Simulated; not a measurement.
# The perfect W wire along [100], 5 atoms a period

Aim: is the W wire along [100], 5 atoms a period a metal or a semiconductor?

Calculated with an electronic-structure code; DFT PBE, plane waves, PAW; relaxation of a wire's period, in the first sound run; inputs show where later runs differ.

## (1) The starting structure

The cell holds 5 atoms: 5 W. Cell: a = 9.970 Å, b = 9.970 Å, c = 3.170 Å, α = 90.0°, β = 90.0°, γ = 90.0°. Vacuum lies along a and b. The structure's axis is c.

## (2) Relaxing the period

Band widths follow the bond lengths, so the wire is relaxed first. The atoms and the third cell vector are free; the box across stays fixed as vacuum. A Fermi-Dirac smearing is set since the result may be a metal. The pressure printed is a third of the stress's trace over the whole box, vacuum included; only the stress along the axis is relaxed.

input.yaml

```yaml
crystal:
  lattice:
    - [9.97, 0.0, 0.0]
    - [0.0, 9.97, 0.0]
    - [0.0, 0.0, 3.17]
  atoms:
    - { symbol: W, position: [0.5, 0.5, 0.0] }
    - { symbol: W, position: [0.341023069, 0.341023069, 0.5] }
    - { symbol: W, position: [0.341023069, 0.658976931, 0.5] }
    - { symbol: W, position: [0.658976931, 0.341023069, 0.5] }
    - { symbol: W, position: [0.658976931, 0.658976931, 0.5] }
kpoints:
  mp_grid: { grid: [1, 1, 26] }
scf:
  occupations: { method: fermi_dirac, width: 0.05 }
hamiltonian:
  xc: pbe
relax:
  cell: { fix: [a, b, alpha, beta, gamma] }
  max_steps: 60
```

Command:

```sh
$ dft run input.yaml --threads 8 --pin off --max-ram 16384MiB --backend cpu --events-out ev --progress --plain --runs-dir out
```

Numbers of over 12 decimals in the logs are rounded to 6 here.

What it wrote:

```text
Engine: dft, x86_64-unknown-linux-gnu
Pseudopotentials: kind: paw
Pseudopotential: W, paw, valence charge 14, recommended cutoff 420 eV (normal), W.paw
Functional definition: PBE
  parameter kappa = 0.804
  parameter beta = 0.066725
  exchange = pbe_x(kappa = kappa, mu = beta*pi^2/3)
  correlation = pbe_c(beta = beta)
Crystal: 5 atoms, lattice volume = 315.101 Å³
Basis set: ecut = 420 eV, 6191 PW (Γ), exchange–correlation on 144×144×48 points (8 copies of the dense FFT grid, shifted against one another)
Bands: 42, of which v1, the nominal top of the filled ones, is band 35 counted from 1 (34 counted from 0)
Symmetry: 16 space group operations
Space group: P4/mmm (ITA 123), of the structure as read, at distance tolerance 6.8e-5 Å
k-points: 14 of 26
Non-local potential: W, projectors of the file, l = 0: 3, l = 1: 2, l = 2: 2, l = 3: 1
PAW form: soft (Blöchl's): semilocal exchange-correlation on the pseudo side does not see the compensation charge
PAW one-centre angular grid: W, 590 points (default); XC on 64 Gauss nodes
Initial density: superposition of atomic densities (neutral atoms: chi_scale 0, normalization atom), corrected by the library's trained network
Initial wavefunctions: pseudopotential atomic-orbital guess
Functional: x = pbe(κ = 0.804, μ = 0.219515), c = pbe(β = 0.066725)
SCF iter   1: F=—  HF=-51906.095630 eV  |F-HF|=—  |Δ(HF+E_count)|=         —  Δρ=1.21e-2  dr2=1.10e0  ethr=1.77e-3  ⟨swp⟩=7.8  Hψ=2350  notcnv=0
preconditioner: auto → LDOS  [metal: Δε(μ)=0.094 eV  Ē_g=2.772 eV  σ=0.050 eV  W_gap=0.44  n_scr=46 (ndim 8)  ℏωp=11.5 eV  f_vac=0.478  D(μ)=7.12/eV (n_scr^D=38)  β→1.0]
SCF iter   2: F=—  HF=-51906.042992 eV  |F-HF|=—  |Δ(HF+E_count)|=   5.26e-2  Δρ=9.36e-3  dr2=9.52e-1  ethr=1.57e-3  ⟨swp⟩=3.0  Hψ=1052  notcnv=0
SCF iter   3: F=—  HF=-51905.954957 eV  |F-HF|=—  |Δ(HF+E_count)|=   8.80e-2  Δρ=2.41e-3  dr2=4.82e-2  ethr=1.36e-3  ⟨swp⟩=2.1  Hψ=894  notcnv=0
SCF iter   4: F=—  HF=-51905.948852 eV  |F-HF|=—  |Δ(HF+E_count)|=   6.11e-3  Δρ=7.97e-4  dr2=2.27e-3  ethr=6.89e-5  ⟨swp⟩=2.1  Hψ=918  notcnv=0
SCF iter   5: F=—  HF=-51905.948910 eV  |F-HF|=—  |Δ(HF+E_count)|=   5.83e-5  Δρ=2.72e-4  dr2=2.39e-4  ethr=3.24e-6  ⟨swp⟩=2.7  Hψ=1071  notcnv=0
SCF iter   6: F=—  HF=-51905.949099 eV  |F-HF|=—  |Δ(HF+E_count)|=   1.89e-4  Δρ=6.65e-5  dr2=1.56e-5  ethr=3.41e-7  ⟨swp⟩=2.0  Hψ=797  notcnv=0
SCF iter   7: F=—  HF=-51905.949333 eV  |F-HF|=—  |Δ(HF+E_count)|=   2.34e-4  Δρ=2.31e-5  dr2=1.89e-6  ethr=2.23e-8  ⟨swp⟩=2.4  Hψ=919  notcnv=0
SCF iter   8: F=-51905.949334 eV  HF=-51905.949334 eV  |F-HF|=1.46e-7  |Δ(HF+E_count)|=   1.35e-6  Δρ=5.08e-6  dr2=6.10e-8  ethr=1.43e-10  ⟨swp⟩=4.4  Hψ=2652  notcnv=0
SCF 1 converged in 8 iterations: F = -51905.949334 eV  dr2 = 6.10e-8
  greatest PAW one-centre occupation: 1.000 electrons in one spin orbital (limit 2), on the W atom at site 0 (counted from 0), in its partial waves of l = 0
relax step   1: F+E_penalty+E_count = -51905.94933414 eV  Δ(F+E_penalty+E_count) = +0.000e0 eV  max|allowed force component| = 2.984e0 eV/Å  Δτ_max = 0.0000 Å  P = -9.876 GPa  Ω = 315.101 Å³  fix = [a, b, alpha, beta, gamma]  reactions: a -9.660, b -9.660 GPa  (8 SCF iters, dr2 threshold 1.00e-7 eV, accepted)
Crystal: 5 atoms, lattice volume = 308.650 Å³
Basis set: ecut = 420 eV, 6039 PW (Γ), exchange–correlation on 144×144×48 points (8 copies of the dense FFT grid, shifted against one another)
Initial density: handed on by an earlier stage of this run
Initial wavefunctions: those handed on with the density
SCF iter   1: F=—  HF=-51909.157059 eV  |F-HF|=—  |Δ(HF+E_count)|=         —  Δρ=2.20e-2  dr2=3.89e0  ethr=3.10e-3  ⟨swp⟩=10.6  Hψ=2707  notcnv=0
preconditioner: auto → LDOS  [metal: Δε(μ)=0.056 eV  Ē_g=3.547 eV  σ=0.050 eV  W_gap=0.27  n_scr=46 (ndim 8)  ℏωp=11.6 eV  f_vac=0.531  D(μ)=8.00/eV (n_scr^D=46)  β→1.0]
SCF iter   2: F=—  HF=-51908.750288 eV  |F-HF|=—  |Δ(HF+E_count)|=   4.07e-1  Δρ=9.11e-3  dr2=5.00e-1  ethr=3.10e-3  ⟨swp⟩=3.0  Hψ=1053  notcnv=0  defer=3
SCF iter   3: F=—  HF=-51908.729239 eV  |F-HF|=—  |Δ(HF+E_count)|=   2.10e-2  Δρ=2.76e-3  dr2=8.41e-2  ethr=7.14e-4  ⟨swp⟩=3.0  Hψ=945  notcnv=0  defer=3
SCF iter   4: F=—  HF=-51908.720835 eV  |F-HF|=—  |Δ(HF+E_count)|=   8.40e-3  Δρ=8.70e-4  dr2=5.97e-3  ethr=1.20e-4  ⟨swp⟩=2.7  Hψ=963  notcnv=0
SCF iter   5: F=—  HF=-51908.720713 eV  |F-HF|=—  |Δ(HF+E_count)|=   1.22e-4  Δρ=2.22e-4  dr2=3.13e-4  ethr=8.52e-6  ⟨swp⟩=2.1  Hψ=824  notcnv=0
SCF iter   6: F=—  HF=-51908.720974 eV  |F-HF|=—  |Δ(HF+E_count)|=   2.61e-4  Δρ=7.03e-5  dr2=2.00e-5  ethr=4.46e-7  ⟨swp⟩=2.4  Hψ=907  notcnv=0
SCF iter   7: F=—  HF=-51908.720993 eV  |F-HF|=—  |Δ(HF+E_count)|=   1.93e-5  Δρ=3.03e-5  dr2=5.08e-6  ethr=2.85e-8  ⟨swp⟩=2.1  Hψ=818  notcnv=0
SCF iter   8: F=-51908.720994 eV  HF=-51908.720994 eV  |F-HF|=5.48e-8  |Δ(HF+E_count)|=   4.26e-7  Δρ=7.32e-6  dr2=1.85e-7  ethr=7.14e-10  ⟨swp⟩=4.6  Hψ=2599  notcnv=0
SCF 2 converged in 8 iterations: F = -51908.720994 eV  dr2 = 1.85e-7
  greatest PAW one-centre occupation: 1.000 electrons in one spin orbital (limit 2), on the W atom at site 4 (counted from 0), in its partial waves of l = 0
relax step   2: F+E_penalty+E_count = -51908.72099383 eV  Δ(F+E_penalty+E_count) = -2.772e0 eV  max|allowed force component| = 1.280e0 eV/Å  Δτ_max = 0.1940 Å  P = -3.287 GPa  Ω = 308.650 Å³  energy of the carried Pulay correction = +5.519e-4 eV  fix = [a, b, alpha, beta, gamma]  reactions: a -3.884, b -3.884 GPa  (8 SCF iters, dr2 threshold 5.00e-7 eV, accepted)
Crystal: 5 atoms, lattice volume = 319.295 Å³
Basis set: ecut = 420 eV, 6247 PW (Γ), exchange–correlation on 144×144×48 points (8 copies of the dense FFT grid, shifted against one another)
SCF iter   1: F=—  HF=-51909.373413 eV  |F-HF|=—  |Δ(HF+E_count)|=         —  Δρ=2.26e-2  dr2=4.19e0  ethr=3.10e-3  ⟨swp⟩=12.9  Hψ=3006  notcnv=0
preconditioner: auto → LDOS  [metal: Δε(μ)=0.017 eV  Ē_g=4.134 eV  σ=0.050 eV  W_gap=0.09  n_scr=46 (ndim 8)  ℏωp=11.4 eV  f_vac=0.572  D(μ)=8.22/eV (n_scr^D=54)  β→1.0]
SCF iter   2: F=—  HF=-51909.096585 eV  |F-HF|=—  |Δ(HF+E_count)|=   2.77e-1  Δρ=1.47e-2  dr2=2.39e0  ethr=3.10e-3  ⟨swp⟩=3.5  Hψ=1093  notcnv=0  defer=7
SCF iter   3: F=—  HF=-51908.867383 eV  |F-HF|=—  |Δ(HF+E_count)|=   2.29e-1  Δρ=2.71e-3  dr2=6.46e-2  ethr=3.10e-3  ⟨swp⟩=2.7  Hψ=1063  notcnv=0  defer=2
SCF iter   4: F=—  HF=-51908.865890 eV  |F-HF|=—  |Δ(HF+E_count)|=   1.49e-3  Δρ=8.25e-4  dr2=2.06e-3  ethr=9.23e-5  ⟨swp⟩=2.0  Hψ=948  notcnv=0  defer=2
SCF iter   5: F=—  HF=-51908.867305 eV  |F-HF|=—  |Δ(HF+E_count)|=   1.41e-3  Δρ=3.07e-4  dr2=3.57e-4  ethr=2.95e-6  ⟨swp⟩=2.8  Hψ=1121  notcnv=0  defer=2
SCF iter   6: F=—  HF=-51908.867832 eV  |F-HF|=—  |Δ(HF+E_count)|=   5.27e-4  Δρ=1.26e-4  dr2=3.85e-5  ethr=5.10e-7  ⟨swp⟩=2.1  Hψ=833  notcnv=0  defer=2
SCF iter   7: F=—  HF=-51908.867894 eV  |F-HF|=—  |Δ(HF+E_count)|=   6.18e-5  Δρ=3.78e-5  dr2=3.74e-6  ethr=5.50e-8  ⟨swp⟩=2.1  Hψ=809  notcnv=0  defer=2
SCF iter   8: F=-51908.867901 eV  HF=-51908.867900 eV  |F-HF|=6.05e-7  |Δ(HF+E_count)|=   6.38e-6  Δρ=1.12e-5  dr2=1.99e-7  ethr=7.14e-10  ⟨swp⟩=6.4  Hψ=2495  notcnv=0
SCF 3 converged in 8 iterations: F = -51908.867901 eV  dr2 = 1.99e-7
relax step   3: F+E_penalty+E_count = -51908.86790058 eV  Δ(F+E_penalty+E_count) = -1.469e-1 eV  max|allowed force component| = 1.598e0 eV/Å  Δτ_max = 0.1979 Å  P = +4.746 GPa  Ω = 319.295 Å³  energy of the carried Pulay correction = -3.489e-4 eV  fix = [a, b, alpha, beta, gamma]  reactions: a +4.181, b +4.181 GPa  (8 SCF iters, dr2 threshold 5.00e-7 eV, accepted)
[...]
relax step   4: F+E_penalty+E_count = -51909.19163353 eV  Δ(F+E_penalty+E_count) = -3.237e-1 eV  max|allowed force component| = 2.339e-1 eV/Å  Δτ_max = 0.0814 Å  P = -0.202 GPa  Ω = 320.770 Å³  energy of the carried Pulay correction = -4.697e-4 eV  fix = [a, b, alpha, beta, gamma]  reactions: a -0.658, b -0.658 GPa  (7 SCF iters, dr2 threshold 5.00e-7 eV, accepted)
[...]
relax step   5: F+E_penalty+E_count = -51909.24867773 eV  Δ(F+E_penalty+E_count) = -5.704e-2 eV  max|allowed force component| = 4.483e-2 eV/Å  Δτ_max = 0.0326 Å  P = +0.163 GPa  Ω = 328.105 Å³  energy of the carried Pulay correction = -1.057e-3 eV  fix = [a, b, alpha, beta, gamma]  reactions: a -0.119, b -0.119 GPa  (7 SCF iters, dr2 threshold 5.00e-7 eV, accepted)
[...]
relax step   6: F+E_penalty+E_count = -51909.28754304 eV  Δ(F+E_penalty+E_count) = -3.887e-2 eV  max|allowed force component| = 1.021e-1 eV/Å  Δτ_max = 0.0402 Å  P = +0.346 GPa  Ω = 339.620 Å³  energy of the carried Pulay correction = -1.937e-3 eV  fix = [a, b, alpha, beta, gamma]  reactions: a +0.267, b +0.267 GPa  (7 SCF iters, dr2 threshold 5.00e-7 eV, accepted)
[...]
relax step   7: F+E_penalty+E_count = -51909.29210003 eV  Δ(F+E_penalty+E_count) = -4.557e-3 eV  max|allowed force component| = 3.864e-2 eV/Å  Δτ_max = 0.0022 Å  P = -0.050 GPa  Ω = 342.938 Å³  energy of the carried Pulay correction = -2.181e-3 eV  fix = [a, b, alpha, beta, gamma]  reactions: a -0.078, b -0.078 GPa  (6 SCF iters, dr2 threshold 5.00e-7 eV, accepted)
[...]
relax step   8: F+E_penalty+E_count = -51909.29285791 eV  Δ(F+E_penalty+E_count) = -7.579e-4 eV  max|allowed force component| = 1.427e-3 eV/Å  Δτ_max = 0.0071 Å  P = +0.021 GPa  Ω = 344.909 Å³  energy of the carried Pulay correction = -2.324e-3 eV  fix = [a, b, alpha, beta, gamma]  reactions: a +0.021, b +0.021 GPa  (7 SCF iters, dr2 threshold 9.33e-8 eV, accepted)
Initial wavefunctions: pseudopotential atomic-orbital guess (no wavefunctions were taken with the density)
iter 1 solved again at ethr=2.81e-7 eV; its pass at ethr=3.10e-3 eV (dr2=1.97e-4 eV) is discarded
SCF iter   1: F=—  HF=-51909.293628 eV  |F-HF|=—  |Δ(HF+E_count)|=         —  Δρ=1.83e-4  dr2=1.87e-5  ethr=2.81e-7  ⟨swp⟩=4.3  Hψ=4191  notcnv=0
preconditioner: auto → LDOS  [metal: Δε(μ)=0.025 eV  Ē_g=3.496 eV  σ=0.050 eV  W_gap=0.13  n_scr=54 (ndim 8)  ℏωp=11.0 eV  f_vac=0.564  D(μ)=9.79/eV (n_scr^D=62)  β→1.0]
SCF iter   2: F=—  HF=-51909.295997 eV  |F-HF|=—  |Δ(HF+E_count)|=   2.37e-3  Δρ=2.95e-5  dr2=1.33e-5  ethr=2.67e-8  ⟨swp⟩=3.9  Hψ=1309  notcnv=0
SCF iter   3: F=—  HF=-51909.295972 eV  |F-HF|=—  |Δ(HF+E_count)|=   2.52e-5  Δρ=1.23e-5  dr2=1.10e-6  ethr=1.90e-8  ⟨swp⟩=2.0  Hψ=765  notcnv=0
SCF iter   4: F=—  HF=-51909.296210 eV  |F-HF|=—  |Δ(HF+E_count)|=   2.38e-4  Δρ=6.23e-6  dr2=5.00e-7  ethr=1.57e-9  ⟨swp⟩=2.2  Hψ=922  notcnv=0
SCF iter   5: F=—  HF=-51909.296210 eV  |F-HF|=—  |Δ(HF+E_count)|=   1.51e-7  Δρ=1.62e-6  dr2=1.25e-8  ethr=7.14e-10  ⟨swp⟩=2.0  Hψ=806  notcnv=0
SCF iter   6: F=—  HF=-51909.296210 eV  |F-HF|=—  |Δ(HF+E_count)|=   4.34e-9  Δρ=4.26e-7  dr2=9.57e-10  ethr=1.78e-11  ⟨swp⟩=2.4  Hψ=1052  notcnv=0
SCF iter   7: F=—  HF=-51909.296210 eV  |F-HF|=—  |Δ(HF+E_count)|=  3.78e-10  Δρ=1.31e-7  dr2=8.64e-11  ethr=1.37e-12  ⟨swp⟩=2.0  Hψ=801  notcnv=0
SCF iter   8: F=-51909.296210 eV  HF=-51909.296210 eV  |F-HF|=0.00e0  |Δ(HF+E_count)|=  3.64e-11  Δρ=4.01e-8  dr2=3.51e-12  ethr=1.00e-12  ⟨swp⟩=5.4  Hψ=2164  notcnv=0
SCF 9 converged in 8 iterations: F = -51909.296210 eV  dr2 = 3.51e-12
relax step   9: F+E_penalty+E_count = -51909.29621026 eV  Δ(F+E_penalty+E_count) = -3.352e-3 eV  max|allowed force component| = 5.634e-4 eV/Å  Δτ_max = 0.0000 Å  P = +0.025 GPa  Ω = 344.909 Å³  fix = [a, b, alpha, beta, gamma]  reactions: a +0.022, b +0.022 GPa  stress off target by 3.12e-2 GPa on what of the cell is left free  SCF on the basis re-selected at this cell (its energy is not comparable with the rows above)  (8 SCF iters)
basis re-selected at this cell: Δ(F+E_penalty+E_count) = -3.352e-3 eV, ΔP = +0.004 GPa vs the last step (what re-selecting the basis moved, of the pressure what is left beyond the Pulay correction that the steps carried, after the strain that the cell walked since its last selection, with what the two solves' SCF thresholds leave and, on support functions, any second-order correction that the steps lacked; it is no m [...]
SCF converged after 8 iterations
Free energy (F): -51909.296210 eV
Harris-Foulkes:  -51909.296210 eV  (|F-HF|=0.00e0)
Internal energy: -51909.217781 eV  (E = F + TS)
E sigma→0 (E₀):  -51909.256996 eV
Entropy (-TS):   -0.078429 eV (-15.686 meV/atom)
Fermi energy:    2.623952 eV
--- Per-component energies (eV) ---
  E_band       = -1763.935827
  E_kinetic    = 2238.339763
  E_local      = -20990.563198  (includes V_loc(G=0)·N_el)
  E_nonlocal   = 22.088330
  E_hartree    = 9384.657808
  E_xc         = -1320.320260
  E_vxc        = -1174.865760  (∫ρ·V_xc dr)
  E_paw        = -42816.229793  (= ΣΔE_a)
  E_vpaw       = -628.250187  (= ΣTr[D̂ρ^β])
  E_aug_tail   = -0.000304  (compensation charges beyond the density's cutoff)
  E_ewald      = 1572.809874
  E_smearing   = -0.078429  (= −TS)
  E_closure    = 0.000000  (closes the sum)
  Σ components = -51909.296210   (vs F -51909.296210, Δ=0.00e0)
--- Forces (eV/Å), atoms counted from 1 ---
  atom   1  W      0.00000000    -0.00000000     0.00000000
  atom   2  W     -0.00056339    -0.00056339     0.00000000
  atom   3  W     -0.00056339     0.00056339     0.00000000
  atom   4  W      0.00056339    -0.00056339     0.00000000
  atom   5  W      0.00056339     0.00056339     0.00000000
  max |Σ_I F_I| component: 2.17e-19 eV/Å
--- Stress (GPa, compression-positive) ---
        0.022213       0.000000       0.000000
        0.000000       0.022213       0.000000
        0.000000       0.000000       0.031225
  P = ⅓ Tr σ = 0.0252 GPa (0.252 kbar)
--- Relaxed structure (8 steps of the walk, 8 accepted, 1 SCFs on fresh bases) ---
  F+E_penalty+E_count = -51909.29621026 eV   max|allowed force component| = 5.634e-4 eV/Å   (the final SCF, on the basis selected at the relaxed cell)
  cell:  # Å, volume = 344.9086 Å³
    - [9.97, 0.0, 0.0]
    - [0.0, 9.97, 0.0]
    - [0.0, 0.0, 3.469874]
  atoms:
    - { symbol: W, position: [0.5, 0.5, 0.0] }
    - { symbol: W, position: [0.368867, 0.368867, 0.5] }
    - { symbol: W, position: [0.368867, 0.631133, 0.5] }
    - { symbol: W, position: [0.631133, 0.368867, 0.5] }
    - { symbol: W, position: [0.631133, 0.631133, 0.5] }
```

The job ended after 14 s (8 threads of Intel Xeon 6975P-C (Granite Rapids), shared host; peak memory 1.1 GiB; 92 s of CPU time).

Step by step:

```csv
step,energy less that of the first step (eV),largest force component (eV/Å),pressure (GPa),volume (Å³)
1,0.0000,2.9845,-9.88,315.10
2,-2.7717,1.2803,-3.29,308.65
3,-2.9186,1.5984,4.75,319.30
4,-3.2423,0.2339,-0.20,320.77
5,-3.2993,0.0448,0.16,328.11
6,-3.3382,0.1021,0.35,339.62
7,-3.3428,0.0386,-0.05,342.94
8,-3.3435,0.0014,0.02,344.91
9*,-3.3469,0.0006,0.03,344.91
```

Relaxation steps marked * repeat the geometry before them on a plane-wave basis chosen anew for their cell, so energy and pressure can jump there.

The run keeps the 16 symmetry operations that it works with, so distortions that break them were not tested.

```csv
cell as run,before,after,change
c (Å),3.170,3.470,+9.5 %
```

The atoms that moved most (Å, along periodic axes as changes of fractional coordinates times the final cell, across vacuum about the mean position):

```csv
atom,dx,dy,dz,length
W2,0.278,0.278,0.000,0.393
W3,0.278,-0.278,0.000,0.393
W4,-0.278,0.278,0.000,0.393
W5,-0.278,-0.278,0.000,0.393
```

This step gave:

```yaml
energy_at_zero_smearing: -51909.2570 eV
cell_length_along_the_wire: 3.470 Å
```

The cell's length comes to 3.470 Å with spin left out.

(Part 1 of 3 ends here.)

[Logs are printed without paths, hosts, clocks, repeated set-up lines and the standing remarks that a program may print on its own settings, such as how far it seeks lower states.]

[Hosts, paths, dates, database ids (printed as entryN), source tags and the programs' standing remarks are cut or masked in the printed files.]
